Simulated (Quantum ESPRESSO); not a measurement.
# Band extrema and thermoelectric coefficients of SiC (3C polytype, cell built by hand), part 2 of 5

Wanted: the gap, valleys, effective masses and constant-relaxation-time transport of SiC (3C polytype, cell built by hand).

Quantum ESPRESSO 7.5; DFT PBEsol, scalar-relativistic, plane waves, GBRV ultrasoft pseudopotentials.

So far, gap on the ground-state mesh (eV): step 2 (a first look on a coarse mesh) 1.24.

### 3. Relaxation

Band edges move by tens of meV for each per cent of volume, so cell and ions are relaxed before anything is read from the bands.

relax.in

```
 &control
    calculation='vc-relax',
    prefix='x',
    outdir='./tmp',
    pseudo_dir='./pseudo',
    tprnfor=.true.,
    tstress=.true.,
    forc_conv_thr=2.0d-05,
    etot_conv_thr=1.0d-07,
    nstep=40,
 /
 &system
    ibrav=0,
    nat=2,
    ntyp=2,
    ecutwfc=45.0,
    ecutrho=270.0,
    occupations='fixed',
    nbnd=6,
 /
 &electrons
    conv_thr=1.0d-11,
    mixing_beta=0.7,
    electron_maxstep=100,
 /
 &ions
 /
 &cell
    press_conv_thr=0.1,
 /
ATOMIC_SPECIES
 Si     28.0850  Si.upf
 C      12.0110  C.upf
CELL_PARAMETERS angstrom
     0.000000000    2.178596000    2.178596000
     2.178596000    0.000000000    2.178596000
     2.178596000    2.178596000    0.000000000
ATOMIC_POSITIONS crystal
 Si     0.000000000   0.000000000   0.000000000
 C      0.750000000   0.750000000   0.750000000
K_POINTS automatic
 10 10 10 0 0 0
```

Launch:

```
$ OMP_NUM_THREADS=1 mpirun -n 4 pw.x -nk 4 -in relax.in > relax.out
```

Output:

```text
[banner, memory and clock lines left out]
Program PWSCF v.7.5

     Message from routine setup:
     using ibrav=0 with symmetry is DISCOURAGED, use correct ibrav instead

     G-vector sticks info

     bravais-lattice index     =            0
     lattice parameter (alat)  =       5.8222  a.u.
     unit-cell volume          =     139.5586 (a.u.)^3
     number of atoms/cell      =            2
     number of atomic types    =            2
     number of electrons       =         8.00
     number of Kohn-Sham states=            6
     kinetic-energy cutoff     =      45.0000  Ry
     charge density cutoff     =     270.0000  Ry
     scf convergence threshold =      1.0E-11
     mixing beta               =       0.7000
     number of iterations used =            8  plain     mixing
     energy convergence thresh.=      1.0E-07
     force convergence thresh. =      2.0E-05
     press convergence thresh. =      1.0E-01
     Exchange-correlation= SLA  PW   PSX  PSC
                           (   1   4  10   8   0   0   0)
     nstep                     =           40

     celldm(1)=   5.822246  celldm(2)=   0.000000  celldm(3)=   0.000000
     celldm(4)=   0.000000  celldm(5)=   0.000000  celldm(6)=   0.000000

     crystal axes: (cart. coord. in units of alat)
               a(1) = (   0.000000   0.707107   0.707107 )
               a(2) = (   0.707107   0.000000   0.707107 )
               a(3) = (   0.707107   0.707107   0.000000 )

     reciprocal axes: (cart. coord. in units 2 pi/alat)
               b(1) = ( -0.707107  0.707107  0.707107 )
               b(2) = (  0.707107 -0.707107  0.707107 )
               b(3) = (  0.707107  0.707107 -0.707107 )

     PseudoPot. # 1 for Si read from file:
     ./pseudo/Si.upf
     Pseudo is Ultrasoft + core correction, Zval =  4.0
     Using radial grid of  899 points,  6 beta functions with:
                l(1) =   0
                l(2) =   0
                l(3) =   1
                l(4) =   1
                l(5) =   2
                l(6) =   2
     Q(r) pseudized with  8 coefficients,  rinner =    0.900   0.900   0.900
                                                       0.900   0.900

     PseudoPot. # 2 for C  read from file:
     ./pseudo/C.upf
     Pseudo is Ultrasoft + core correction, Zval =  4.0
     Using radial grid of  721 points,  4 beta functions with:
                l(1) =   0
                l(2) =   0
                l(3) =   1
                l(4) =   1
     Q(r) pseudized with  8 coefficients,  rinner =    1.100   1.100   1.100

     atomic species   valence    mass     pseudopotential
     Si                4.00    28.08500     Si( 1.00)
     C                 4.00    12.01100     C ( 1.00)

     24 Sym. Ops. (no inversion) found

   Cartesian axes

     site n.     atom                  positions (alat units)
         1        Si     tau(   1) = (   0.0000000   0.0000000   0.0000000  )
         2        C      tau(   2) = (   1.0606602   1.0606602   1.0606602  )

     number of k points=    47
                       cart. coord. in units 2pi/alat
        k(    1) = (   0.0000000   0.0000000   0.0000000), wk =   0.0020000
        k(    2) = (   0.0707107   0.0707107  -0.0707107), wk =   0.0160000
        k(    3) = (   0.1414214   0.1414214  -0.1414214), wk =   0.0160000
        k(    4) = (   0.2121320   0.2121320  -0.2121320), wk =   0.0160000
        k(    5) = (   0.2828427   0.2828427  -0.2828427), wk =   0.0160000
        k(    6) = (  -0.3535534  -0.3535534   0.3535534), wk =   0.0080000
        k(    7) = (   0.1414214  -0.0000000   0.0000000), wk =   0.0120000
        k(    8) = (   0.2121320   0.0707107  -0.0707107), wk =   0.0480000
        k(    9) = (   0.2828427   0.1414214  -0.1414214), wk =   0.0480000
        k(   10) = (   0.3535534   0.2121320  -0.2121320), wk =   0.0480000
        k(   11) = (  -0.2828427  -0.4242641   0.4242641), wk =   0.0480000
        k(   12) = (  -0.2121320  -0.3535534   0.3535534), wk =   0.0480000
        k(   13) = (  -0.1414214  -0.2828427   0.2828427), wk =   0.0480000
        k(   14) = (  -0.0707107  -0.2121320   0.2121320), wk =   0.0480000
        k(   15) = (   0.0000000  -0.1414214   0.1414214), wk =   0.0240000
        k(   16) = (   0.2828427  -0.0000000   0.0000000), wk =   0.0120000
[...]
Dense  grid:    10417 G-vectors     FFT dimensions: (  32,  32,  32)

     Smooth grid:     5769 G-vectors     FFT dimensions: (  25,  25,  25)

     Initial potential from superposition of free atoms

     starting charge       7.9993, renormalised to       8.0000
     Starting wfcs are    8 randomized atomic wfcs

     per-process dynamical memory:    18.4 Mb

     Self-consistent Calculation

     iteration #  1     ecut=    45.00 Ry     beta= 0.70
     Davidson diagonalization with overlap
     ethr =  1.00E-02,  avg # of iterations =  3.0

     total energy              =     -20.92281624 Ry
     estimated scf accuracy    <       0.42209529 Ry

     iteration #  2     ecut=    45.00 Ry     beta= 0.70
     Davidson diagonalization with overlap
     ethr =  5.28E-03,  avg # of iterations =  2.0

     total energy              =     -21.05172777 Ry
     estimated scf accuracy    <       0.14575797 Ry

     iteration #  3     ecut=    45.00 Ry     beta= 0.70
     Davidson diagonalization with overlap
     ethr =  1.82E-03,  avg # of iterations =  1.9

     total energy              =     -21.07282901 Ry
     estimated scf accuracy    <       0.00188487 Ry

     iteration #  4     ecut=    45.00 Ry     beta= 0.70
     Davidson diagonalization with overlap
     ethr =  2.36E-05,  avg # of iterations =  4.4

     total energy              =     -21.07364645 Ry
     estimated scf accuracy    <       0.00088863 Ry

     iteration #  5     ecut=    45.00 Ry     beta= 0.70
     Davidson diagonalization with overlap
     ethr =  1.11E-05,  avg # of iterations =  2.1

     total energy              =     -21.07388447 Ry
     estimated scf accuracy    <       0.00004698 Ry

     iteration #  6     ecut=    45.00 Ry     beta= 0.70
     Davidson diagonalization with overlap
     ethr =  5.87E-07,  avg # of iterations =  3.0

     total energy              =     -21.07389244 Ry
     estimated scf accuracy    <       0.00000152 Ry

     iteration #  7     ecut=    45.00 Ry     beta= 0.70
     Davidson diagonalization with overlap
     ethr =  1.90E-08,  avg # of iterations =  3.6

     total energy              =     -21.07389378 Ry
     estimated scf accuracy    <       0.00000058 Ry

     iteration #  8     ecut=    45.00 Ry     beta= 0.70
     Davidson diagonalization with overlap
[...]
Using radial grid of  899 points,  6 beta functions with:
                l(1) =   0
                l(2) =   0
                l(3) =   1
                l(4) =   1
                l(5) =   2
                l(6) =   2
     Q(r) pseudized with  8 coefficients,  rinner =    0.900   0.900   0.900
                                                       0.900   0.900

     PseudoPot. # 2 for C  read from file:
     ./pseudo/C.upf
     Pseudo is Ultrasoft + core correction, Zval =  4.0
     Using radial grid of  721 points,  4 beta functions with:
                l(1) =   0
                l(2) =   0
                l(3) =   1
                l(4) =   1
     Q(r) pseudized with  8 coefficients,  rinner =    1.100   1.100   1.100

     atomic species   valence    mass     pseudopotential
     Si                4.00    28.08500     Si( 1.00)
     C                 4.00    12.01100     C ( 1.00)

     24 Sym. Ops. (no inversion) found

   Cartesian axes

     site n.     atom                  positions (alat units)
         1        Si     tau(   1) = (   0.0000000   0.0000000   0.0000000  )
         2        C      tau(   2) = (   1.0604677   1.0604677   1.0604677  )

     number of k points=    47
                       cart. coord. in units 2pi/alat
[...]
k(   40) = (   0.0000000  -0.2828940   0.4243411), wk =   0.0480000
        k(   41) = (  -0.1414470  -0.5657881   0.7072351), wk =   0.0480000
        k(   42) = (  -0.0707235  -0.4950646   0.6365116), wk =   0.0960000
        k(   43) = (   0.0000000  -0.4243411   0.5657881), wk =   0.0480000
        k(   44) = (  -0.7072351   0.1414470  -0.0000000), wk =   0.0240000
        k(   45) = (  -0.1414470  -0.4243411   0.7072351), wk =   0.0480000
        k(   46) = (  -0.0707235  -0.3536176   0.6365116), wk =   0.0480000
        k(   47) = (  -0.7072351   0.2828940  -0.0000000), wk =   0.0240000

     Dense  grid:    10417 G-vectors     FFT dimensions: (  32,  32,  32)

     Smooth grid:     5769 G-vectors     FFT dimensions: (  25,  25,  25)

     Initial potential from superposition of free atoms

     starting charge       7.9993, renormalised to       8.0000
     Starting wfcs are    8 randomized atomic wfcs

     per-process dynamical memory:    27.3 Mb

     Self-consistent Calculation

[...]
c_bands:  1 eigenvalues not converged
[...]
total energy              =     -21.07389335 Ry
[...]
iteration #  7     ecut=    45.00 Ry     beta= 0.70
     Davidson diagonalization with overlap
     ethr =  2.60E-08,  avg # of iterations =  2.1

     total energy              =     -21.07389413 Ry
     estimated scf accuracy    <       0.00000031 Ry

     iteration #  8     ecut=    45.00 Ry     beta= 0.70
     Davidson diagonalization with overlap
     ethr =  3.91E-09,  avg # of iterations =  2.3

     total energy              =     -21.07389420 Ry
     estimated scf accuracy    <          8.3E-10 Ry

     iteration #  9     ecut=    45.00 Ry     beta= 0.70
     Davidson diagonalization with overlap
     ethr =  1.03E-11,  avg # of iterations =  5.2

     total energy              =     -21.07389421 Ry
     estimated scf accuracy    <          4.2E-10 Ry

     iteration # 10     ecut=    45.00 Ry     beta= 0.70
     Davidson diagonalization with overlap
     ethr =  5.22E-12,  avg # of iterations =  2.3

     total energy              =     -21.07389421 Ry
     estimated scf accuracy    <          1.8E-10 Ry

     iteration # 11     ecut=    45.00 Ry     beta= 0.70
     Davidson diagonalization with overlap
     ethr =  2.19E-12,  avg # of iterations =  1.3

     total energy              =     -21.07389421 Ry
     estimated scf accuracy    <          5.3E-12 Ry

     iteration # 12     ecut=    45.00 Ry     beta= 0.70
     Davidson diagonalization with overlap
     ethr =  1.00E-13,  avg # of iterations =  2.1

     total energy              =     -21.07389421 Ry
     estimated scf accuracy    <          3.0E-13 Ry

     iteration # 13     ecut=    45.00 Ry     beta= 0.70
     Davidson diagonalization with overlap
     ethr =  1.00E-13,  avg # of iterations =  1.0

     total energy              =     -21.07389421 Ry
     estimated scf accuracy    <          1.5E-12 Ry

     iteration # 14     ecut=    45.00 Ry     beta= 0.70
     Davidson diagonalization with overlap
     ethr =  1.00E-13,  avg # of iterations =  1.0

     End of self-consistent calculation

          k = 0.0000 0.0000 0.0000 (   725 PWs)   bands (ev):

[...]
k = 0.0000-0.1414 0.1414 (   703 PWs)   bands (ev):

[...]
k = 0.2829 0.0000-0.0000 (   701 PWs)   bands (ev):

[...]
k = 0.3536 0.0707-0.0707 (   710 PWs)   bands (ev):

[...]
k = 0.4243 0.1414-0.1414 (   715 PWs)   bands (ev):

[...]
k = 0.0000-0.2829 0.2829 (   728 PWs)   bands (ev):

[...]
k = 0.4243-0.0000 0.0000 (   709 PWs)   bands (ev):

[...]
k = 0.4951 0.0707-0.0707 (   708 PWs)   bands (ev):

[...]
k = 0.5658 0.0000-0.0000 (   716 PWs)   bands (ev):

[...]
k = 0.0000-0.5658 0.5658 (   710 PWs)   bands (ev):

[...]
k = 0.2829 0.1414-0.0000 (   713 PWs)   bands (ev):

[...]
k = 0.3536 0.2122-0.0707 (   714 PWs)   bands (ev):

[...]
k =-0.2122-0.3536 0.4951 (   714 PWs)   bands (ev):

[...]
k = 0.4243 0.1414-0.0000 (   716 PWs)   bands (ev):

[...]
k =-0.2122-0.4951 0.6365 (   711 PWs)   bands (ev):

[...]
k =-0.1414-0.4243 0.5658 (   710 PWs)   bands (ev):

[...]
k =-0.0707-0.3536 0.4951 (   710 PWs)   bands (ev):

[...]
k = 0.0000-0.2829 0.4243 (   705 PWs)   bands (ev):

[...]
k =-0.1414-0.5658 0.7072 (   711 PWs)   bands (ev):

[...]
k =-0.0707-0.4951 0.6365 (   712 PWs)   bands (ev):

[...]
k = 0.0000-0.4243 0.5658 (   715 PWs)   bands (ev):

    -1.0447   2.3060   3.7668   6.3705  13.5886  17.9866

          k =-0.7072 0.1414-0.0000 (   716 PWs)   bands (ev):

    -0.8625   1.7820   5.5568   5.5731  11.8461  14.7582

          k =-0.1414-0.4243 0.7072 (   708 PWs)   bands (ev):

    -1.5020   2.6501   4.5168   5.9040  14.2444  17.5890

          k =-0.0707-0.3536 0.6365 (   712 PWs)   bands (ev):

    -0.9652   2.2914   4.1901   5.5125  14.4778  17.8252

          k =-0.7072 0.2829-0.0000 (   712 PWs)   bands (ev):

    -0.7247   2.2533   4.5575   4.7787  14.0139  17.3838

     highest occupied, lowest unoccupied level (ev):     9.4155   10.6594

!    total energy              =     -21.07389421 Ry
     estimated scf accuracy    <          3.1E-14 Ry

     The total energy is the sum of the following terms:
     one-electron contribution =       5.62066499 Ry
     hartree contribution      =       2.29413882 Ry
     xc contribution           =      -8.04979497 Ry
     ewald contribution        =     -20.93890304 Ry

     convergence has been achieved in  14 iterations

     Forces acting on atoms (cartesian axes, Ry/au):

     atom    1 type  1   force =     0.00000000    0.00000000    0.00000000
     atom    2 type  2   force =     0.00000000    0.00000000    0.00000000

     Total force =     0.000000     Total SCF correction =     0.000000

     Computing stress (Cartesian axis) and pressure

          total   stress  (Ry/bohr**3)                   (kbar)     P=       -0.02
  -0.00000014  -0.00000000   0.00000000           -0.02       -0.00        0.00
  -0.00000000  -0.00000014   0.00000000           -0.00       -0.02        0.00
   0.00000000   0.00000000  -0.00000014            0.00        0.00       -0.02

     XML data file, charge density, pseudopotentials, collected wavefunctions
```

Elapsed: 4.6 s, on 4 MPI ranks of Arm Neoverse V2, shared host; peak memory 0.08 GiB.

Little changed from the start: no atom moved by 0.005 Å and no cell edge by 0.1 %.

This step gave:

```
free energy     : -286.7249 eV
energy per atom : -143.3625 eV
volume per atom : 10.33 Å³
pressure        : -0.002 GPa
```

(Continued in part 3 of 5.)

[Launcher and loader lines and one remark on files are left out of these logs.]

[Logs are printed without paths, hosts, clocks, repeated set-up lines and the standing remarks that a program may print on its own settings, such as how far it seeks lower states.]

[Hosts, paths, dates, database ids (printed as entryN), source tags and the programs' standing remarks are cut or masked in the printed files.]
